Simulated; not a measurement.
# A GaN/AlN heterostructure: alignment and tunnelling

Wanted: offsets, T(E) and decay with thickness for GaN/AlN. The lead is GaN zinc blende(111) and the layer set into it AlN zinc blende(111), on a common net of side 3.164 Å (-1.7 % and +1.7 % against typed lattice constants near PBE's). Layer spacings come from each crystal relaxed along the normal on that net, and the joins take bond lengths estimated from both crystals. The first steps treat the bulk crystals alone. r2SCAN has lattice constants of its own, so the true strain differs. A measured valence offset exists (0.60 eV, GaN higher) and is compared at the end.

Method: r2SCAN DFT, plane waves, PAW files, in the first sound run; inputs show where later runs differ.

### Step 1. Starting point

Symmetry: R3m, No. 160, trigonal system. The conventional cell has a = 3.164 Å, b = 3.164 Å, c = 7.972 Å, α = 90.00°, β = 90.00°, γ = 120.00°. Nearest to Ga lie 4 N at 1.94 to 1.99 Å. Nearest to N lie 4 Ga at 1.94 to 1.99 Å. Farther neighbours and most contacts between anions are not listed.

### Step 2. Relaxing along the normal, strain -0.0166, crystal GaN zinc blende(111)

The crystal is held to the common net and relaxed along the normal.

Input file input.yaml:

```yaml
crystal:
  lattice:
    - [3.164, 0.0, 0.0]
    - [-1.582, 2.7401043776, 0.0]
    - [0.0, 0.0, 7.9722831142]
  atoms:
    - { symbol: Ga, position: [0.0, 0.0, 0.0] }
    - { symbol: "N", position: [0.0, 0.0, 0.25] }
    - { symbol: Ga, position: [0.3333333333, 0.6666666667, 0.3333333333] }
    - { symbol: "N", position: [0.3333333333, 0.6666666667, 0.5833333333] }
    - { symbol: Ga, position: [0.6666666667, 0.3333333333, 0.6666666667] }
    - { symbol: "N", position: [0.6666666667, 0.3333333333, 0.9166666667] }
kpoints:
  mp_grid: { grid: [8, 8, 4] }
scf:
  occupations: { method: fixed }
  max_iter: 120
hamiltonian:
  xc: r2scan
output: {}
relax:
  f_tol: 0.01
  max_steps: 40
  cell: { fix: [a, b, angles] }
```

Launch:

```bash
$ dft run input.yaml --threads 4 --pin off --max-ram 16384MiB --backend cpu --events-out ev --progress --plain --runs-dir out
```

Numbers of over 12 decimals in the logs are rounded to 6 here.

Output:

```text
Engine: dft, aarch64-unknown-linux-gnu
Pseudopotentials: kind: paw
Pseudopotential: Ga, paw, valence charge 13, recommended cutoff 500 eV (meta_gga), Ga.paw
Pseudopotential: N, paw, valence charge 5, recommended cutoff 500 eV (meta_gga), N.paw
Functional definition: r2SCAN
  parameter k0 = 0.174
  parameter k1 = 0.065
  parameter a1 = 4.9479
  exchange = r2scan_x(k0 = k0, k1 = k1, a1 = a1)
  correlation = r2scan_c
Crystal: 6 atoms, lattice volume = 69.117 Å³
Basis set: ecut = 500 eV, 1757 PW (Γ), exchange–correlation on 96×96×240 points (64 copies of the dense FFT grid, shifted against one another)
Bands: 33, of which v1, the nominal top of the filled ones, is band 27 counted from 1 (26 counted from 0)
Symmetry: 18 space group operations
Space group: R3m (ITA 160), of the structure as read, at distance tolerance 4.1e-5 Å
k-points: 35 of 256 (time reversal used)
Non-local potential: Ga, projectors of the file, l = 0: 2, l = 1: 2, l = 2: 3, l = 3: 1
Non-local potential: N, projectors of the file, l = 0: 2, l = 1: 2, l = 2: 1
PAW form: soft (Blöchl's): semilocal exchange-correlation on the pseudo side does not see the compensation charge
PAW frozen core: Ga, regenerated for the run's functional (the file was generated under x = pbe(κ = 0.804, μ = 0.219515), c = pbe(β = 0.066725))
PAW frozen core: N, regenerated for the run's functional (the file was generated under x = pbe(κ = 0.804, μ = 0.219515), c = pbe(β = 0.066725))
PAW one-centre angular grid: Ga, 590 points (default); XC on 160 Gauss nodes
PAW one-centre angular grid: N, 302 points (default); XC on 160 Gauss nodes
Initial density: superposition of atomic densities (neutral atoms: chi_scale 0, normalization atom), corrected by the library's trained network
Initial wavefunctions: pseudopotential atomic-orbital guess
Functional: x = r2scan, c = r2scan; τ floored in thin density (d = 2e-4 eV/Å³)
SCF iter   1: F=—  HF=-12528.977430 eV  |F-HF|=—  |Δ(HF+E_count)|=         —  Δρ=1.23e-2  dr2=4.00e-2  dr2_τ=2.75e-1  ethr=1.77e-3  ⟨swp⟩=4.9  Hψ=3887  notcnv=0  defer=131
preconditioner: auto → Resta (q_TF=auto, 2.618 Å⁻¹)  ε∞=4.5  [insulator: Δε(μ)=1.992 eV  Ē_g=17.497 eV  n_scr=24 (ndim 8)  ℏωp=32.8 eV  f_vac=0.001  ε∞_Penn≈4.5]
SCF iter   2: F=—  HF=-12529.069280 eV  |F-HF|=—  |Δ(HF+E_count)|=   9.19e-2  Δρ=5.77e-3  dr2=1.44e-2  dr2_τ=4.42e-4  ethr=7.41e-5  ⟨swp⟩=3.0  Hψ=2534  notcnv=0  defer=136
SCF iter   3: F=—  HF=-12529.068629 eV  |F-HF|=—  |Δ(HF+E_count)|=   6.51e-4  Δρ=3.65e-3  dr2=3.97e-3  dr2_τ=1.36e-4  ethr=2.66e-5  ⟨swp⟩=3.0  Hψ=2036  notcnv=0  defer=101
automatic band count: iteration 3 solves 32 bands in place of 33: the levels show a gap, and the empty bands left out lie too high to hold charge; the band table lists the bands solved (type scf.n_extra_bands for more)
SCF iter   4: F=—  HF=-12529.068689 eV  |F-HF|=—  |Δ(HF+E_count)|=   5.95e-5  Δρ=2.93e-4  dr2=3.71e-5  dr2_τ=1.42e-5  ethr=7.36e-6  ⟨swp⟩=2.8  Hψ=1946  notcnv=0  defer=101
SCF iter   5: F=—  HF=-12529.068719 eV  |F-HF|=—  |Δ(HF+E_count)|=   3.01e-5  Δρ=1.36e-4  dr2=7.61e-6  dr2_τ=6.78e-7  ethr=6.86e-8  ⟨swp⟩=2.1  Hψ=1851  notcnv=0  defer=32
SCF iter   6: F=—  HF=-12529.068725 eV  |F-HF|=—  |Δ(HF+E_count)|=   6.35e-6  Δρ=4.20e-5  dr2=1.32e-6  dr2_τ=6.21e-8  ethr=1.41e-8  ⟨swp⟩=3.0  Hψ=2054  notcnv=0  defer=41
SCF iter   7: F=—  HF=-12529.068725 eV  |F-HF|=—  |Δ(HF+E_count)|=   7.25e-8  Δρ=2.20e-5  dr2=3.31e-7  dr2_τ=2.01e-8  ethr=2.44e-9  ⟨swp⟩=2.2  Hψ=2033  notcnv=0  defer=41
SCF iter   8: F=-12529.068725 eV  HF=-12529.068725 eV  |F-HF|=3.79e-8  |Δ(HF+E_count)|=   5.19e-8  Δρ=9.86e-6  dr2=6.62e-8  dr2_τ=9.81e-10  ethr=1.85e-10  ⟨swp⟩=4.0  Hψ=3464  notcnv=0
SCF 1 converged in 8 iterations: F = -12529.068725 eV  dr2 = 6.62e-8
  greatest PAW one-centre occupation: 0.995 electrons in one spin orbital (limit 2), on the Ga atom at site 4 (counted from 0), in its partial waves of l = 2
relax step   1: F+E_penalty+E_count = -12529.06872518 eV  Δ(F+E_penalty+E_count) = +0.000e0 eV  max|allowed force component| = 2.164e-1 eV/Å  Δτ_max = 0.0000 Å  P = -2.204 GPa  Ω = 69.117 Å³  fix = [a, b, alpha, beta, gamma]  reactions: a +1.330, b +1.330 GPa  (8 SCF iters, dr2 threshold 1.00e-7 eV, accepted)
Crystal: 6 atoms, lattice volume = 67.985 Å³
Basis set: ecut = 500 eV, 1709 PW (Γ), exchange–correlation on 96×96×240 points (64 copies of the dense FFT grid, shifted against one another)
Initial density: handed on by an earlier stage of this run
Initial wavefunctions: those handed on with the density
iter 1 solved again at ethr=1.00e-5 eV; its pass at ethr=3.10e-3 eV (dr2=5.43e-3 eV) is discarded
SCF iter   1: F=—  HF=-12529.099258 eV  |F-HF|=—  |Δ(HF+E_count)|=         —  Δρ=3.13e-3  dr2=5.56e-3  dr2_τ=7.11e-3  ethr=1.00e-5  ⟨swp⟩=2.0  Hψ=5676  notcnv=0  defer=65
automatic band count: iteration 1 solves 31 bands in place of 33: the levels show a gap, and the empty bands left out lie too high to hold charge; the band table lists the bands solved (type scf.n_extra_bands for more)
preconditioner: auto → Resta (q_TF=auto, 2.626 Å⁻¹)  ε∞=4.9  [insulator: Δε(μ)=2.189 eV  Ē_g=16.727 eV  n_scr=24 (ndim 8)  ℏωp=33.1 eV  f_vac=0.001  ε∞_Penn≈4.9]
SCF iter   2: F=—  HF=-12529.107405 eV  |F-HF|=—  |Δ(HF+E_count)|=   8.15e-3  Δρ=1.60e-3  dr2=1.50e-3  dr2_τ=3.98e-5  ethr=1.00e-5  ⟨swp⟩=3.0  Hψ=2178  notcnv=0  defer=66
SCF iter   3: F=—  HF=-12529.107256 eV  |F-HF|=—  |Δ(HF+E_count)|=   1.50e-4  Δρ=5.48e-4  dr2=1.59e-4  dr2_τ=1.17e-5  ethr=2.78e-6  ⟨swp⟩=2.0  Hψ=1702  notcnv=0  defer=66
SCF iter   4: F=—  HF=-12529.107246 eV  |F-HF|=—  |Δ(HF+E_count)|=   9.61e-6  Δρ=2.27e-4  dr2=3.41e-5  dr2_τ=3.56e-6  ethr=2.94e-7  ⟨swp⟩=2.0  Hψ=2038  notcnv=0  defer=53
SCF iter   5: F=—  HF=-12529.107237 eV  |F-HF|=—  |Δ(HF+E_count)|=   8.52e-6  Δρ=1.19e-4  dr2=1.28e-5  dr2_τ=1.59e-7  ethr=6.31e-8  ⟨swp⟩=2.0  Hψ=1665  notcnv=0  defer=28
SCF iter   6: F=—  HF=-12529.107236 eV  |F-HF|=—  |Δ(HF+E_count)|=   1.60e-6  Δρ=2.84e-5  dr2=6.80e-7  dr2_τ=1.73e-8  ethr=2.37e-8  ⟨swp⟩=2.0  Hψ=1396  notcnv=0  defer=28
SCF iter   7: F=-12529.107236 eV  HF=-12529.107236 eV  |F-HF|=1.71e-9  |Δ(HF+E_count)|=   1.37e-7  Δρ=5.32e-6  dr2=2.00e-8  dr2_τ=4.26e-10  ethr=1.11e-9  ⟨swp⟩=4.0  Hψ=4060  notcnv=0
SCF 2 converged in 7 iterations: F = -12529.107236 eV  dr2 = 2.00e-8
relax step   2: F+E_penalty+E_count = -12529.10723602 eV  Δ(F+E_penalty+E_count) = -3.851e-2 eV  max|allowed force component| = 2.057e-1 eV/Å  Δτ_max = 0.0041 Å  P = +0.851 GPa  Ω = 67.985 Å³  energy of the carried Pulay correction = +6.965e-4 eV  fix = [a, b, alpha, beta, gamma]  reactions: a +2.669, b +2.669 GPa  (7 SCF iters, dr2 threshold 6.00e-7 eV, accepted)
Crystal: 6 atoms, lattice volume = 67.627 Å³
Basis set: ecut = 500 eV, 1697 PW (Γ), exchange–correlation on 96×96×240 points (64 copies of the dense FFT grid, shifted against one another)
iter 1 solved again at ethr=1.25e-6 eV; its pass at ethr=3.10e-3 eV (dr2=6.76e-4 eV) is discarded
SCF iter   1: F=—  HF=-12529.112081 eV  |F-HF|=—  |Δ(HF+E_count)|=         —  Δρ=1.05e-3  dr2=7.06e-4  dr2_τ=1.43e-3  ethr=1.25e-6  ⟨swp⟩=2.0  Hψ=4641  notcnv=0  defer=63
automatic band count: iteration 1 solves 31 bands in place of 33: the levels show a gap, and the empty bands left out lie too high to hold charge; the band table lists the bands solved (type scf.n_extra_bands for more)
preconditioner: auto → Resta (q_TF=auto, 2.628 Å⁻¹)  ε∞=4.9  [insulator: Δε(μ)=2.225 eV  Ē_g=16.757 eV  n_scr=24 (ndim 8)  ℏωp=33.2 eV  f_vac=0.001  ε∞_Penn≈4.9]
SCF iter   2: F=—  HF=-12529.113074 eV  |F-HF|=—  |Δ(HF+E_count)|=   9.93e-4  Δρ=5.55e-4  dr2=1.90e-4  dr2_τ=4.65e-6  ethr=1.25e-6  ⟨swp⟩=2.0  Hψ=2104  notcnv=0  defer=66
SCF iter   3: F=—  HF=-12529.113039 eV  |F-HF|=—  |Δ(HF+E_count)|=   3.45e-5  Δρ=1.88e-4  dr2=1.78e-5  dr2_τ=1.53e-6  ethr=3.52e-7  ⟨swp⟩=2.4  Hψ=2005  notcnv=0  defer=55
SCF iter   4: F=—  HF=-12529.113037 eV  |F-HF|=—  |Δ(HF+E_count)|=   1.93e-6  Δρ=7.01e-5  dr2=2.79e-6  dr2_τ=3.61e-7  ethr=3.30e-8  ⟨swp⟩=2.0  Hψ=1988  notcnv=0  defer=32
SCF iter   5: F=—  HF=-12529.113037 eV  |F-HF|=—  |Δ(HF+E_count)|=   4.45e-7  Δρ=3.06e-5  dr2=8.21e-7  dr2_τ=8.96e-9  ethr=1.11e-9  ⟨swp⟩=4.7  Hψ=4239  notcnv=0
SCF iter   6: F=-12529.113037 eV  HF=-12529.113037 eV  |F-HF|=1.13e-8  |Δ(HF+E_count)|=   9.13e-8  Δρ=1.02e-5  dr2=6.28e-8  dr2_τ=4.54e-9  ethr=1.11e-9  ⟨swp⟩=4.0  Hψ=4059  notcnv=0
SCF 3 converged in 6 iterations: F = -12529.113037 eV  dr2 = 6.28e-8
relax step   3: F+E_penalty+E_count = -12529.11303697 eV  Δ(F+E_penalty+E_count) = -5.801e-3 eV  max|allowed force component| = 1.027e-1 eV/Å  Δτ_max = 0.0025 Å  P = +1.857 GPa  Ω = 67.627 Å³  energy of the carried Pulay correction = +9.196e-4 eV  fix = [a, b, alpha, beta, gamma]  reactions: a +2.841, b +2.841 GPa  (6 SCF iters, dr2 threshold 6.00e-7 eV, accepted)
[...]
relax step   4: F+E_penalty+E_count = -12529.11433335 eV  Δ(F+E_penalty+E_count) = -1.296e-3 eV  max|allowed force component| = 1.407e-3 eV/Å  Δτ_max = 0.0044 Å  P = +1.635 GPa  Ω = 67.693 Å³  energy of the carried Pulay correction = +8.784e-4 eV  fix = [a, b, alpha, beta, gamma]  reactions: a +2.450, b +2.450 GPa  (5 SCF iters, dr2 threshold 6.00e-7 eV, accepted)
Initial wavefunctions: pseudopotential atomic-orbital guess (no wavefunctions were taken with the density)
iter 1 solved again at ethr=1.75e-8 eV; its pass at ethr=3.10e-3 eV (dr2=9.47e-6 eV) is discarded
SCF iter   1: F=—  HF=-12529.113517 eV  |F-HF|=—  |Δ(HF+E_count)|=         —  Δρ=6.25e-5  dr2=8.07e-7  dr2_τ=7.12e-7  ethr=1.75e-8  ⟨swp⟩=3.1  Hψ=7100  notcnv=0  defer=137
preconditioner: auto → Resta (q_TF=auto, 2.627 Å⁻¹)  ε∞=4.6  [insulator: Δε(μ)=2.205 eV  Ē_g=17.537 eV  n_scr=24 (ndim 8)  ℏωp=33.2 eV  f_vac=0.001  ε∞_Penn≈4.6]
SCF iter   2: F=—  HF=-12529.113516 eV  |F-HF|=—  |Δ(HF+E_count)|=   9.71e-7  Δρ=3.37e-5  dr2=2.58e-7  dr2_τ=4.07e-8  ethr=1.49e-9  ⟨swp⟩=2.2  Hψ=1758  notcnv=0  defer=56
SCF iter   3: F=—  HF=-12529.113516 eV  |F-HF|=—  |Δ(HF+E_count)|=   1.43e-7  Δρ=3.69e-6  dr2=5.94e-9  dr2_τ=4.47e-10  ethr=4.78e-10  ⟨swp⟩=2.0  Hψ=1665  notcnv=0  defer=56
SCF iter   4: F=—  HF=-12529.113516 eV  |F-HF|=—  |Δ(HF+E_count)|=   3.26e-9  Δρ=1.60e-6  dr2=7.45e-10  dr2_τ=1.55e-11  ethr=1.10e-11  ⟨swp⟩=2.0  Hψ=2050  notcnv=0  defer=56
SCF iter   5: F=—  HF=-12529.113516 eV  |F-HF|=—  |Δ(HF+E_count)|=  8.00e-11  Δρ=4.47e-7  dr2=1.26e-10  dr2_τ=4.39e-12  ethr=1.38e-12  ⟨swp⟩=2.0  Hψ=2048  notcnv=0  defer=56
SCF iter   6: F=-12529.113516 eV  HF=-12529.113516 eV  |F-HF|=3.64e-12  |Δ(HF+E_count)|=  2.18e-11  Δρ=2.34e-7  dr2=3.22e-11  dr2_τ=2.36e-12  ethr=1.00e-12  ⟨swp⟩=4.0  Hψ=4124  notcnv=0
SCF 5 converged in 6 iterations: F = -12529.113516 eV  dr2 = 3.22e-11
relax step   5: F+E_penalty+E_count = -12529.11351599 eV  Δ(F+E_penalty+E_count) = +8.174e-4 eV  max|allowed force component| = 1.375e-3 eV/Å  Δτ_max = 0.0000 Å  P = +1.631 GPa  Ω = 67.693 Å³  fix = [a, b, alpha, beta, gamma]  reactions: a +2.448, b +2.448 GPa  stress off target by 4.01e-3 GPa on what of the cell is left free  SCF on the basis re-selected at this cell (its energy is not comparable with the rows above)  (6 SCF iters)
basis re-selected at this cell: Δ(F+E_penalty+E_count) = +8.174e-4 eV, ΔP = -0.004 GPa vs the last step (what re-selecting the basis moved, of the pressure what is left beyond the Pulay correction that the steps carried, after the strain that the cell walked since its last selection, with what the two solves' SCF thresholds leave and, on support functions, any second-order correction that the steps lacked; it is no m [...]
SCF converged after 6 iterations
Free energy (F): -12529.113516 eV
Harris-Foulkes:  -12529.113516 eV  (|F-HF|=3.64e-12)
Internal energy: -12529.113516 eV  (E = F + TS)
E sigma→0 (E₀):  -12529.113516 eV
Fermi energy:    9.608734 eV
--- Per-component energies (eV) ---
  E_band       = -39.079560
  E_kinetic    = 742.307580
  E_local      = -5826.233203  (includes V_loc(G=0)·N_el)
  E_nonlocal   = 1429.188935
  E_hartree    = 2689.913601
  E_xc         = -365.726380
  E_vxc        = -431.485495  (∫ρ·V_xc dr)
  E_paw        = -6411.561128  (= ΣΔE_a)
  E_vpaw       = -1356.257561  (= ΣTr[D̂ρ^β])
  E_aug_tail   = -0.000056  (compensation charges beyond the density's cutoff)
  E_vtau       = 23.572861  (kinetic-family band-sum trace: ∫τ·v_τ [+ j·A + Jᵃ·Aᵃ] dr)
  E_ewald      = -4784.954962
  E_core_change = -2.047903  (= ΣΔE_core)
  E_smearing   = -0.000000  (= −TS)
  E_closure    = 0.000000  (closes the sum)
  Σ components = -12529.113516   (vs F -12529.113516, Δ=0.00e0)
--- Forces (eV/Å), atoms counted from 1 ---
  atom   1  Ga    -0.00000000     0.00000000     0.00137889
  atom   2  N      0.00000000    -0.00000000    -0.00137096
  atom   3  Ga     0.00000000     0.00000000     0.00137889
  atom   4  N      0.00000000    -0.00000000    -0.00137096
  atom   5  Ga     0.00000000     0.00000000     0.00137889
  atom   6  N      0.00000000    -0.00000000    -0.00137096
  max |Σ_I F_I| component: 2.38e-5 eV/Å
--- Stress (GPa, compression-positive) ---
        2.447948       0.000000      -0.000000
        0.000000       2.447948      -0.000000
       -0.000000      -0.000000      -0.004012
  P = ⅓ Tr σ = 1.6306 GPa (16.306 kbar)
--- Relaxed structure (4 steps of the walk, 4 accepted, 1 SCFs on fresh bases) ---
  F+E_penalty+E_count = -12529.11351599 eV   max|allowed force component| = 1.375e-3 eV/Å   (the final SCF, on the basis selected at the relaxed cell)
  cell:  # Å, volume = 67.6929 Å³
    - [3.164000, 0, 0]
    - [-1.582000, 2.740104, 0]
    - [0, 0, 7.807992]
  atoms:
    - { symbol: Ga, position: [0, 0, 0.000361733] }
    - { symbol: N, position: [0, 0, 0.249638] }
    - { symbol: Ga, position: [0.333333, 0.666667, 0.333695] }
    - { symbol: N, position: [0.333333, 0.666667, 0.582972] }
    - { symbol: Ga, position: [0.666667, 0.333333, 0.667028] }
    - { symbol: N, position: [0.666667, 0.333333, 0.916305] }
```

Elapsed: 13 s, on 4 threads of Arm Neoverse V2, shared host; peak memory 0.51 GiB.

Step by step:

```csv
step,energy less that of the first step (eV),largest force component (eV/Å),pressure (GPa),volume (Å³)
1,0.0000,0.2164,-2.20,69.12
2,-0.0385,0.2057,0.85,67.99
3,-0.0443,0.1027,1.86,67.63
4,-0.0456,0.0014,1.64,67.69
5*,-0.0448,0.0014,1.63,67.69
```

Relaxation steps marked * repeat the geometry before them on a plane-wave basis chosen anew for their cell, so energy and pressure can jump there.

The run keeps the 18 symmetry operations that it works with, so distortions that break them were not tested.

```csv
"conventional cell, symmetrised",before,after,change
a (Å),3.164,3.164,+0.0 %
b (Å),3.164,3.164,+0.0 %
c (Å),7.972,7.808,-2.1 %
volume (Å³/atom),11.52,11.28,-2.1 %
```

The relaxed structure:

```xyz
6
Lattice="3.1640 0.0000 0.0000 -1.5820 2.7401 0.0000 0.0000 0.0000 7.8080" Properties=species:S:1:pos:R:3 pbc="T T T"
Ga    0.0000    0.0000    0.0028
N     0.0000    0.0000    1.9492
Ga    0.0000    1.8267    2.6055
N     0.0000    1.8267    4.5518
Ga    1.5820    0.9134    5.2082
N     1.5820    0.9134    7.1545
```

This step gave:

- free energy: -12529.1135 eV
- Fermi energy: 9.609 eV
- pressure: 1.631 GPa

The relaxation ends with a largest force component of 0.0014 eV/Å.

### Step 3. Band edges, strain -0.0166, crystal GaN zinc blende(111)

The band edges of this cell are searched, off the mesh as well.

Input file input.yaml:

```yaml
crystal:
  lattice:
    - [3.164, 0.0, 0.0]
    - [-1.582, 2.7401043776, 0.0]
    - [0.0, 0.0, 7.8079918977]
  atoms:
    - { symbol: Ga, position: [0.0, 0.0, 0.0003617331] }
    - { symbol: "N", position: [0.0, 0.0, 0.2496382669] }
    - { symbol: Ga, position: [0.3333333333, 0.6666666667, 0.3336950664] }
    - { symbol: "N", position: [0.3333333333, 0.6666666667, 0.5829716003] }
    - { symbol: Ga, position: [0.6666666667, 0.3333333333, 0.6670283997] }
    - { symbol: "N", position: [0.6666666667, 0.3333333333, 0.9163049336] }
kpoints:
  mp_grid: { grid: [12, 12, 4] }
  band_path: { path: [VBM, CBM], npoints: 24 }
scf:
  occupations: { method: fixed }
  max_iter: 120
hamiltonian:
  xc: r2scan
output:
  eigenvalues: true
checkpoint:
  write: GaN.run
  compress: false
  write_wavefunctions: false
```

Output:

```text
[...]
Crystal: 6 atoms, lattice volume = 67.693 Å³
Basis set: ecut = 500 eV, 1697 PW (Γ), exchange–correlation on 96×96×240 points (64 copies of the dense FFT grid, shifted against one another)
Bands: 33, of which v1, the nominal top of the filled ones, is band 27 counted from 1 (26 counted from 0)
Symmetry: 18 space group operations
[...]
k-points: 69 of 576 (time reversal used)
[...]
SCF iter   1: F=—  HF=-12529.017136 eV  |F-HF|=—  |Δ(HF+E_count)|=         —  Δρ=1.24e-2  dr2=4.04e-2  dr2_τ=2.93e-1  ethr=1.77e-3  ⟨swp⟩=4.8  Hψ=7634  notcnv=0  defer=259
[...]
SCF iter   8: F=-12529.114108 eV  HF=-12529.114108 eV  |F-HF|=2.27e-8  |Δ(HF+E_count)|=   1.14e-8  Δρ=8.15e-6  dr2=4.19e-8  dr2_τ=9.34e-10  ethr=1.85e-10  ⟨swp⟩=6.9  Hψ=6346  notcnv=0
SCF 1 converged in 8 iterations: F = -12529.114108 eV  dr2 = 4.19e-8
[...]
NSCF: frozen V_eff on 34 k-points
[...]
SCF converged after 8 iterations
Free energy (F): -12529.114108 eV
[...]
Internal energy: -12529.114108 eV  (E = F + TS)
E sigma→0 (E₀):  -12529.114108 eV
Fermi energy:    9.608567 eV
[...]
--- Band table (eV; the first three rows and the last of 69) ---
  k-point 0: bands = [... 23 lower, 8.8360, 9.5585, 9.6086, 9.6086, 11.8134, 14.7339, 14.7339, 18.9934, ... 2 higher]
  k-point 1: bands = [... 23 lower, 9.0747, 9.0747, 9.5318, 9.5318, 12.4637, 14.2732, 14.9104, 19.0473, ... 2 higher]
  k-point 2: bands = [... 23 lower, 9.3309, 9.3309, 9.3309, 9.3309, 13.4697, 13.4697, 14.9478, 19.0897, ... 2 higher]
  k-point 68: bands = [... 23 lower, 5.7393, 7.1069, 7.1069, 7.1069, 16.6521, 16.6521, 16.6521, 17.8633, ... 2 higher]
```

Wall time 12 s (4 threads); peak memory 0.53 GiB.

In the SCF lines HF is the Harris–Foulkes energy and dr2 the Hartree energy of the density residual, in eV; the loop may stop once dr2 is under the threshold and the program's other checks hold. Hψ counts applications of the Hamiltonian.

Numbers from this step:

```yaml
free_energy: -12529.1141 eV
gap_on_the_k_mesh: 2.205 eV
gap_on_path: 2.205 eV, by band count; negative where bands overlap
edge_places_on_path: 0, 0 1/A along the path
```

Levels at VBM (eV): -5.58, -5.58, -0.77, -0.77, -0.77, -0.77, -0.05, 0.00, 0.00, 2.20, 5.13, 5.13.

The searched edges give 2.20 eV, as on the mesh.

(Continued in part 2 of 5.)

[Logs are printed without paths, hosts, clocks, repeated set-up lines and the standing remarks that a program may print on its own settings, such as how far it seeks lower states.]

[Hosts, paths, dates, database ids (printed as entryN), source tags and the programs' standing remarks are cut or masked in the printed files.]
